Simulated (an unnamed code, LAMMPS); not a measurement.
# Glassy 71SiO2-12Al2O3-8ZnO-8Li2O (mol %) (152 atoms): cost and accuracy of settings, part 2 of 2

Aim: see how far forces, energy, pressure and gap of glassy 71SiO2-12Al2O3-8ZnO-8Li2O (mol %) (152 atoms) move when the settings change, and what each change costs. A setting counts as converged where the r.m.s. difference of forces stays under 1 % of the r.m.s. force.

unnamed code; Kohn-Sham DFT, PBE, PAW (set soft_2), plane waves.

The cell: 34 Si, 12 Al, 4 Zn, 8 Li and 94 O. The quench rate of 50 K/ps is many orders above laboratory rates. The starting topology of bonds comes from the classical model. Only the Γ point is sampled in the main run, in a cell whose shortest periodic width is 12 Å.

So far. Step 8 (Another try, on a changed input): The fault in the input: too few bands (scf.n_extra_bands = 0 and scf.occupations = {"method": "fermi_dirac", "width": 0.3}). The fix is to take out scf.n_extra_bands. Step 9 (Other settings): Forces differ from the reference by 0.6 meV/Å r.m.s., 0.044 % of their size, well within a tolerance of 1 %.

### 11. What the reference run shows

With the settings judged, the reference run is read for its physics.

Neighbours are counted within 2.12 Å (O-Si), 2.49 Å (O-Al), 2.52 Å (O-Li), 2.38 Å (O-Zn).

Length of the force by element and coordination:

```
element  coordination  atoms  mean length of the force (eV/Å)  spread  least   most
     Al           all     12                             1.62   0.837  0.284   2.93
     Al             4      9                             1.65   0.885  0.284   2.93
     Al             5      3                             1.54   0.666  0.797   2.41
     Li           all      8                            0.508   0.163  0.251  0.863
     Li             3      5                            0.474   0.113  0.251  0.556
     Li             4      2                            0.416  0.0174  0.398  0.433
     Li             5      1                            0.863       0  0.863  0.863
      O           all     94                             1.92   0.944  0.166   4.64
      O             2     56                             1.84   0.880  0.166   4.64
      O             3     34                             2.09    1.05  0.408   4.48
      O             4      4                             1.42   0.451  0.747   1.92
     Si           all     34                             3.03    1.48  0.496   7.37
     Zn           all      4                             1.25   0.223  0.940   1.57
     Zn             3      1                             1.57       0   1.57   1.57
     Zn             4      3                             1.14   0.144  0.940   1.25
```

Löwdin charges by element and coordination (they lack the spilled electrons, 0.063 e an atom on average):

```
element  coordination  atoms  mean charge (e)  spread   least    most
     Al           all     12             1.35  0.0147    1.32    1.37
     Al             4      9             1.35  0.0123    1.33    1.37
     Al             5      3             1.33  0.0113    1.32    1.35
     Li           all      8            0.816  0.0103   0.800   0.833
     Li             3      5            0.819  0.0105   0.805   0.833
     Li             4      2            0.817  0.0013   0.816   0.818
     Li             5      1            0.800       0   0.800   0.800
      O           all     94           -0.841  0.0618   -1.02  -0.752
      O             2     56           -0.816  0.0409  -0.970  -0.765
      O             3     34           -0.872  0.0693   -1.02  -0.752
      O             4      4           -0.911  0.0636  -0.999  -0.821
     Si           all     34             1.76  0.0266    1.71    1.81
     Zn           all      4             1.51  0.0026    1.50    1.51
     Zn             3      1             1.51       0    1.51    1.51
     Zn             4      3             1.51   0.003    1.50    1.51
```

States in the cell by windows of 1 eV, zero at the Fermi level; the larger projections on atomic orbitals stand beside the total:

```
from (eV)  to (eV)  total   O p  Si p  Zn d
      -14      -11    0.0   0.0   0.0   0.0
      -11      -10    2.2   1.5   0.1   0.0
      -10       -9   15.6  10.5   0.7   0.0
       -9       -8   19.2  13.3   1.3   0.1
       -8       -7   26.6  19.1   2.5   0.6
       -7       -6   55.3  38.8   6.9   5.0
       -6       -5   70.7  42.5   6.0  17.2
       -5       -4   71.7  51.7   4.6   9.4
       -4       -3   88.1  75.1   3.8   3.3
       -3       -2  100.0  90.4   2.6   2.2
       -2       -1   97.3  91.0   1.5   1.4
       -1        0   55.9  53.3   0.6   0.5
        0        1    1.3   1.3   0.0   0.0
        1        3    0.0   0.0   0.0   0.0
        3        4    3.8   0.5   0.2   0.0
        4        5    4.5   0.5   0.3   0.0
```

The curve was stored every 0.100 eV, coarse against its broadening of 0.08 eV, so these counts are rough.

With fixed occupations the program's Fermi level is the highest filled level; weight inside the gap is the broadening of levels at its edges.

Between -26 and -14 eV lie 188 more states.

The levels nearest the highest filled one (over half full), pooled over k-points and spins:

```
level less the highest filled one (eV)  occupation
                                -0.386           2
                                -0.357           2
                                -0.318           2
                                -0.247           2
                                -0.167           2
                                     0           2
                                  3.34           0
                                  3.90           0
                                  4.44           0
                                  4.88           0
                                  5.02           0
                                  5.19           0
```

Valence density in the bc plane at fractional x = 0.435, with atoms of Si and Zn and Li and O within 0.2 Å of it. It is the smooth field of the valence electrons, not physical close to the nuclei.

Ten steps, logarithmic in the rise over the least value, from '0' (0 e/Å³) to '9' (16 e/Å³), each cell a mean:
```
00000000000001222123553210000000000
00122210000036620001121110000000000
01356531000026620000011110000000000
01367641000000100000011110000000000
00245421000000001111111110000000000
00011100000000000111111110000000000
00000000000000000011111110000100000
22210000000011001123211110112211012
56521000000011112467531000112221124
67531000000011123578631010011211124
44321000000122322355421453001111112
11111233211356642111101453000111100
00012455322468742000001121001111000
00012454322356531000023543113310000
10001122111112110000136774213300000
11000000000000000011245664200000001
11000000000000001121123331000111111
01100000000000012232112211012344321
01110000122210012222234432123677531
11110001233321111111136764223576421
11100000122211222110135653212333210
00000000000012466421223321100100000
00000000000013677534774210000000000
00000000000002465435996210000000000
```
Columns run along b (12.4 Å), rows up along c (12.4 Å). Atoms in or near the plane, at fractional coordinates: Si at (0.59, 0.29), Zn at (0.59, 0.02), Li at (0.39, 0.91), O at (0.87, 0.21), O at (0.45, 0.05), O at (0.38, 0.47), O at (0.54, 0.61), O at (0.67, 0.38).

ELF in the bc plane at fractional x = 0.435, with atoms of Si and Zn and Li and O within 0.2 Å of it. It is the smooth field of the valence electrons, not physical close to the nuclei.

Ten even steps from '0' (0.01 × 1e-1) to '9' (8.40 × 1e-1), each cell a mean:
```
00000000000001255312111110000110000
02466531000049810011112332100000000
15899984000049920000012332100000000
16997984000000000110011110000000000
03799962000000012221023310000000000
00135420000000012220013420000000000
21100000000221000112101100012321001
77752000002554101478741000136741026
99985100001343225888972000147740059
98984000000011127975993000134310169
89851111000246634799961483000122126
34313676413788983245410484001455201
00037999835985796100013321000244200
00026999833899995100379998303300000
22002565411356630002689689613400001
43200010000000000112489899610000013
22100000000000012331136764201354211
00111000133210034552123321015899840
00231002688741134553269875238967981
01111004899852122211279899537978971
11110003688632565310269998424677620
11100000243115999841124663111111100
00000000000037966841001110012100000
00000000000048999720000110012320000
```
Columns run along b (12.4 Å), rows up along c (12.4 Å). Atoms in or near the plane, at fractional coordinates: Si at (0.59, 0.29), Zn at (0.59, 0.02), Li at (0.39, 0.91), O at (0.87, 0.21), O at (0.45, 0.05), O at (0.38, 0.47), O at (0.54, 0.61), O at (0.67, 0.38).

Mean Löwdin charges: Al +1.35, Li +0.82, O -0.84, Si +1.76, Zn +1.51 e (they miss 1.2 % of the electrons, so they add up to more than the cell's charge).

### 12. Structure statistics

Bonds and neighbours are counted at the geometry of the runs.

Density 2.68 g/cm³, 12.64 Å³ an atom.

Pair distribution functions g(r), in bins of 0.2 Å:

```
r (Å)  total   O-O  O-Si  O-Al  O-Li  O-Zn  Si-Si
 1.50   1.32  0.00  4.79  0.00  0.00  0.00   0.00
 1.70   2.83  0.00  7.62  7.47  0.00  0.00   0.00
 1.90   0.56  0.00  0.07  2.48  2.43  4.42   0.00
 2.10   0.35  0.00  0.00  0.63  2.79  3.38   0.00
 2.30   0.12  0.12  0.00  0.13  0.78  0.00   0.00
 2.50   0.80  1.92  0.00  0.00  0.52  0.31   0.00
 2.70   1.54  3.71  0.03  0.09  0.71  0.00   0.00
 2.90   0.80  1.26  0.08  0.08  0.73  0.70   1.08
 3.10   1.07  0.87  0.32  0.71  0.65  0.42   4.76
 3.30   1.00  0.75  0.86  1.06  0.75  0.74   0.51
 3.50   0.80  0.58  1.06  1.27  0.84  1.17   0.00
 3.70   1.02  0.73  1.51  0.89  1.32  2.08   0.29
 3.90   1.06  0.71  1.60  1.60  1.68  0.14   0.51
 4.10   1.15  0.75  1.78  1.65  1.21  1.21   0.70
 4.30   1.14  0.71  1.50  1.90  1.10  1.55   1.44
 4.50   0.97  0.91  0.89  1.05  1.35  1.30   1.31
 4.70   1.01  1.15  0.92  0.92  0.97  0.74   1.02
 4.90   1.01  1.47  0.65  0.57  0.97  0.84   1.10
 5.10   1.07  1.43  0.66  0.60  0.86  0.62   1.22
 5.30   0.97  1.28  0.68  0.75  0.80  0.79   0.84
 5.50   0.94  1.04  0.83  0.79  0.57  1.00   1.01
 5.70   0.96  0.83  1.10  0.75  1.03  1.06   1.30
 5.90   0.94  0.74  1.03  1.32  0.74  1.03   0.95
 6.10   0.97  0.82  1.10  1.10  1.20  1.04   0.92
```

Bonds by pair of elements; cutoffs follow the first minimum of g(r), held within bounds set by covalent radii, and pairs that aren't listed don't count as bonded:

```
pair A-B  cutoff (Å)  bonds  mean length (Å)  spread (Å)  shortest (Å)  B about A  A about B
    O-Si        2.12    136             1.62       0.049          1.51       1.45          4
    O-Al        2.49     51             1.81       0.137          1.65      0.543       4.25
    O-Li        2.52     28             2.11        0.16          1.89      0.298        3.5
    O-Zn        2.38     15             1.98       0.076          1.88       0.16       3.75
```

How many atoms have how many bonded neighbours:

```
element  mean   2   3   4  5
     Al  4.25   0   0   9  3
     Li   3.5   0   5   2  1
      O  2.45  56  34   4  0
     Si     4   0   0  34  0
     Zn  3.75   0   1   3  0
```

Bond angles, per cent of each kind in bins of 5°:

```
angle (°)  O-Si-O  O-Al-O  Si-O-Si  Al-O-Si  O-Li-O
    65–70     0.0     0.0      0.0      0.0     5.4
    70–75     0.0     1.2      0.0      0.0     2.7
    75–80     0.0     0.0      0.0      0.0     5.4
    80–85     0.0     7.1      0.0      0.0     5.4
    85–90     0.0     2.4      0.0      0.0     2.7
    90–95     2.0     8.3      0.0      2.3     8.1
   95–100     3.4    15.5      0.0      0.0     8.1
  100–105    17.6    16.7      0.0      4.5     5.4
  105–110    33.8     9.5      0.0      0.0    16.2
  110–115    27.5    13.1      0.0      2.3     5.4
  115–120     9.8     9.5      0.0     11.4     8.1
  120–125     4.9     2.4      4.3     15.9     2.7
  125–130     1.0     8.3      4.3      4.5     2.7
  130–135     0.0     0.0      8.7      6.8     8.1
  135–140     0.0     2.4     13.0      9.1     0.0
  140–145     0.0     0.0     19.6     11.4     2.7
  145–150     0.0     0.0     19.6      4.5     2.7
  150–155     0.0     0.0      4.3      9.1     0.0
  155–160     0.0     1.2      8.7      6.8     5.4
  160–165     0.0     0.0     13.0      4.5     2.7
  165–170     0.0     0.0      4.3      2.3     0.0
  170–175     0.0     0.0      0.0      2.3     0.0
  175–180     0.0     2.4      0.0      2.3     0.0
```

Bond angles (no mean is given where the spread exceeds 20°):

```
  angle  count  mean (°)  spread (°)
 O-Si-O    204       109         6.3
 O-Al-O     84       108          18
Si-O-Si     46       146          12
Al-O-Si     44       136          19
 O-Li-O     37         -           -
```

Oxygen atoms by the number of network formers (Si, P, Ge, B, Al, As, Ga) bound to them:

```
network formers bound to O  O atoms  per cent
                         0        0         0
                         1        9       9.6
                         2       78        83
                         3        6       6.4
                         4        1       1.1
```

Network units: each former by its oxygen neighbours and how many of them bridge to another former:

```
former  O neighbours  bridging O  atoms
    Si             4           3      9
    Si             4           4     25
    Al             4           4      9
    Al             5           5      3
```

Bond length by coordination (bonds to H left out):

```
element  coordination  atoms  mean bond length (Å)
     Al             4      9                  1.78
     Al             5      3                  1.88
     Li             3      5                  2.08
     Li             4      2                  2.12
     Li             5      1                  2.19
      O             2     56                  1.64
      O             3     34                  1.83
      O             4      4                  1.95
     Zn             3      1                  2.01
     Zn             4      3                  1.97
```

Rings of the network by King's shortest-path rule, up to 12 atoms, one path for each pair of neighbours; H, halogens, alkali and alkaline-earth atoms are left out, and the last column divides by all other atoms, bonded or not:

```
ring size (atoms)  rings  per network atom
                4      4             0.028
                6     10             0.069
                8     25             0.174
               10     26             0.181
               12     43             0.299
```

First main peaks of g(r), for some of the pairs, lie near 2.6 Å (O-O), 1.6 Å (O-Si), 1.8 Å (O-Al), 2.0 Å (O-Li), 2.0 Å (O-Zn) and 3.1 Å (Si-Si). With the cutoffs above, 75 % of Al atoms have 4, 62 % of Li atoms have 3, 60 % of O atoms have 2 and all Si atoms have 4 bonded neighbours. The O-Si-O angle averages 109° with a spread of 6°. Counting bonds to Si and Al alone, not to Zn, 83 % of the oxygens join two of these atoms and 10 % one; 6 % join three; 1 % join four. The commonest Si unit has 4 oxygens, 4 of them shared with other formers (25 of 34 atoms). Rings of 12 atoms are the most common (40 % of those counted); sizes run from 4 to 12, where the search stops.

A closer look about Si18, which bears the longest force: 13 atoms, nearest first, numbered in the order of the input, with positions taken from that point.

```
atom      x      y      z  distance (Å)  bonds  Löwdin charge (e)     Fx     Fy  Fz (eV/Å)
Si18   0.00   0.00   0.00          0.00      4               1.73   3.91  -5.37      -3.20
 O71  -1.32   0.05   0.74          1.51      3              -0.85  -3.62   1.27       1.53
 O70   0.99   1.07   0.67          1.61      3              -0.77   2.54   0.63      -0.45
O141   0.17   0.07  -1.62          1.63      2              -0.82  -1.02  -0.35       0.90
O140   0.60  -1.55   0.42          1.71      2              -0.81  -0.04   2.18      -0.14
Li55  -2.38  -0.03  -0.97          2.57      5               0.80  -0.17  -0.75      -0.40
Si32   0.52   2.12   1.84          2.85      4               1.73   0.29   0.97       1.96
Al45   2.88   0.86   0.08          3.01      4               1.35  -0.72  -0.17       0.04
Al37  -2.24  -1.11   1.70          3.02      5               1.32   1.95  -1.16      -0.83
O134  -1.62   2.25  -1.25          3.04      4              -0.90  -0.80  -0.96       0.32
 O91   2.88  -0.42  -0.99          3.08      2              -0.85   0.43  -1.18      -1.35
O112  -0.90   2.65   1.45          3.16      2              -0.83  -1.07   1.08       0.17
Si11   0.94  -3.02  -0.30          3.17      4               1.79  -1.39   3.88       1.50
```

The column of bonds counts only the pairs O-Si within 2.12 Å, O-Al within 2.49 Å, O-Li within 2.52 Å, O-Zn within 2.38 Å; other neighbours, such as metal atoms beside each other in a compound, aren't counted, and periodic images can show an atom twice.

### 13. Summary of results

```
free energy per atom                             : -634.7064 eV/atom
pressure                                         : 6.055 GPa
r.m.s. force component                           : 1.376 eV/Å
gap (highest filled to lowest empty level) : 3.345 eV
wall time of the 6 DFT runs                      : 33 min
```

Tightening the reference moves its forces by 0.058 % with a cutoff of 500 eV and 0.088 % with the k-mesh 2×2×2, within the tolerance. Of the other numerical variants, basis.xc_grid = 1, scf.mixing.algorithm = "anderson", scf.mixing.beta = 0.5, scf.mixing.ndim = 16, scf.occupations.method = "cold" and scf.occupations.width = 0.15 (0.044 %) stays within 1 % of the reference; cutoff 250 eV (12 %) lies over 1 %. The change to functional PBEsol moves the forces by 59 meV/Å r.m.s. (4.3 %).

Filled and empty levels are parted by 3.34 eV (at Γ alone); a semilocal functional tends to put such gaps too low. In a disordered cell it changes from sample to sample, and tail or defect levels can set it. With the cutoffs above, 75 % of Al atoms have 4, 62 % of Li atoms have 3, 60 % of O atoms have 2 and all Si atoms have 4 bonded neighbours.

**Limits.** The force components of 1.4 eV/Å r.m.s. come partly from thermal motion and partly from the difference between the classical potential and DFT. The pressure of 6.1 GPa is that of one thermal frame, in which the classical model's bond lengths enter as well as the volume, without the kinetic term.

Measured cost of this study's runs, whether or not they are used above (Li4Al6Zn2Si17O47, 152 atoms), on shared hosts:

| program | run | level | k-mesh | cutoff | hardware | runs | wall time |
| --- | --- | --- | --- | --- | --- | --- | --- |
| unnamed code | SCF and DOS | PBE | 1×1×1 | 420 eV | 4 threads of Arm Neoverse N1 | 2 | 94 s to 2.1 min each |
| unnamed code | SCF and DOS | PBE | 1×1×1 | 500 eV | 4 threads of Arm Neoverse N1 | 1 | 2.5 min |
| unnamed code | SCF and DOS (altered settings) | PBE | 1×1×1 | 250 eV | 4 threads of Arm Neoverse N1 | 1 | 73 s |
| unnamed code | SCF and DOS | PBE | 2×2×2 | 420 eV | 4 threads of Arm Neoverse N1 | 1 | 24 min |
| unnamed code | SCF and DOS | PBEsol | 1×1×1 | 420 eV | 4 threads of Arm Neoverse N1 | 1 | 99 s |

[Logs are printed without paths, hosts, clocks, repeated set-up lines and the standing remarks that a program may print on its own settings, such as how far it seeks lower states.]

[Hosts, paths, dates, database ids (printed as entryN), source tags and the programs' standing remarks are cut or masked in the printed files.]
